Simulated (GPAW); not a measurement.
Computed results, one entry a study.

## Geometry or basis: what sets the conductance of ethene-1,2-dithiol between two Al chains

The cell holds 20 atoms: 14 Al, 2 S, 2 H and 2 C. Cell: a = 9.336 Å, b = 9.000 Å, c = 37.842 Å, α = 90.0°, β = 90.0°, γ = 90.0°. Regions: left lead, 7 atoms (7 Al); channel, 6 atoms (2 S, 2 H and 2 C); right lead, 7 atoms (7 Al). Vacuum lies along a and b. The structure is stacked along c, and the current runs across the ab planes.

```yaml
method: GPAW LCAO, PAW setups; Landauer transmission from Green's functions with principal layers (ASE), zero bias (and 2 further levels or steps)
program: GPAW 26.7.0
settings_of_one_run: DZP basis, PBE, grid spacing 0.2 Å, smearing width 0.1 eV, energies (-2, 2, 0.025) eV, broadening 0.0001 eV, 1×1×2 SCF mesh, 12 k-points along the leads, period 9.6 Å, temperature 300 K, bias (0.1, 0.2, 0.5, 1, 1.5, 2) V
cost: 7 runs, 43 min in all on 1 thread of Intel Xeon Platinum 8488C (Sapphire Rapids), shared host (the runs of this entry)
notes: The leads kept an estimated spacing and the cell its length, so the junction may be under some tension or compression. The geometry comes from the orbital basis, which tends to overbind, and kept the symmetry of the start, so a structure of lower symmetry may lie lower. Semilocal functionals put molecular levels too near the Fermi level, so such conductances usually come out too high, and chain electrodes have a sharper density of states than real ones. The currents use the zero-bias T(E) throughout, which holds only while the bias is small against the distance to the nearest feature.
conductance: 0.189 G₀
transmission_at_the_fermi_level_mean_of_the_spins: 0.180
thermopower: 41.6 μV/K
open_channels_of_the_lead_there: 2
```

In the dzp basis the junction conducts 0.189 G₀ at 300 K, with T = 0.180 a spin at the Fermi level; the szp basis reaches that conductance within 10 %. Relaxation moved atoms by up to 0.98 Å and took the conductance from 0.218 to 0.189 G₀, as a ratio a smaller change than the step from dzp to the minimal basis.

[Logs are printed without paths, hosts, clocks, repeated set-up lines and the standing remarks that a program may print on its own settings, such as how far it seeks lower states.]

[Hosts, paths, dates, database ids (printed as entryN), source tags and the programs' standing remarks are cut or masked in the printed files.]
